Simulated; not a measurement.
**λ, α²F and ρ(T) of Au-Pt-Au stack of (100) layers**

The cell holds 3 atoms: 2 Au and 1 Pt. Its edges and angles: a = 2.759 Å, b = 2.759 Å, c = 31.640 Å, α = 90.0°, β = 90.0°, γ = 90.0°. Vacuum lies along c.

```xyz
3
Lattice="2.7586 0.0000 0.0000 0.0000 2.7586 0.0000 0.0000 0.0000 31.6400" Properties=species:S:1:pos:R:3
Au    0.0000    0.0000    5.3103
Pt    1.3793    1.3793    7.4600
Au    0.0000    0.0000    9.6097
```

* method: DFT PBE, scalar-relativistic, plane waves, PAW; PAW set soft_1
* program: unnamed code
* settings of one run: cutoff 420 eV, 9×9×1 k-mesh, Methfessel-Paxton occupations, smearing width 0.2 eV, 16×16×1 scattering mesh, 3×3×1 q-mesh, PAW set soft 1
* cost: 9 runs, 21 min in all on 4 threads of Arm Neoverse V1, shared host (the runs of this entry)
* notes: Values taken over the cell’s volume include its vacuum. The program’s warnings: eigensolver not converged and symmetry narrowed by fft grid. No spin–orbit coupling, which matters for Au and Pt. The structure is a hand-built model. In the run quoted no mode is imaginary at the wavevectors of the 3×3×1 mesh; another run of the session found or stopped at an imaginary mode. A coarser run stopped at an imaginary mode, so the soft modes hang on the meshes. Only scattering by harmonic phonons counts; impurities, grain boundaries and thermal expansion are left out. The structure was built by hand as an ordered model, and its stability against other phases was not tested.
* run: PBE, q 3×3×1, k 9×9×1, scattering 16×16×1
* coupling constant λ: 0.321
* log mean phonon energy ħω_log: 8.68 meV
* states at the Fermi level: 0.938 states/eV/spin/cell
* sheet resistance at 300 K: 86.0 Ω per square
* change between its two finest scattering meshes: λ 3 %
* time of that run: 5.6 min

On the last rung that gave a resistivity at the base settings (q 3×3×1, k 9×9×1, scattering 16×16×1), Au-Pt-Au stack of (100) layers has λ = 0.32 and a phonon-limited sheet resistance of 86.0 Ω per square at 300 K.

[Logs are printed without paths, hosts, clocks, repeated set-up lines and the standing remarks that a program may print on its own settings, such as how far it seeks lower states.]

[Hosts, paths, dates, database ids (printed as entryN), source tags and the programs' standing remarks are cut or masked in the printed files.]
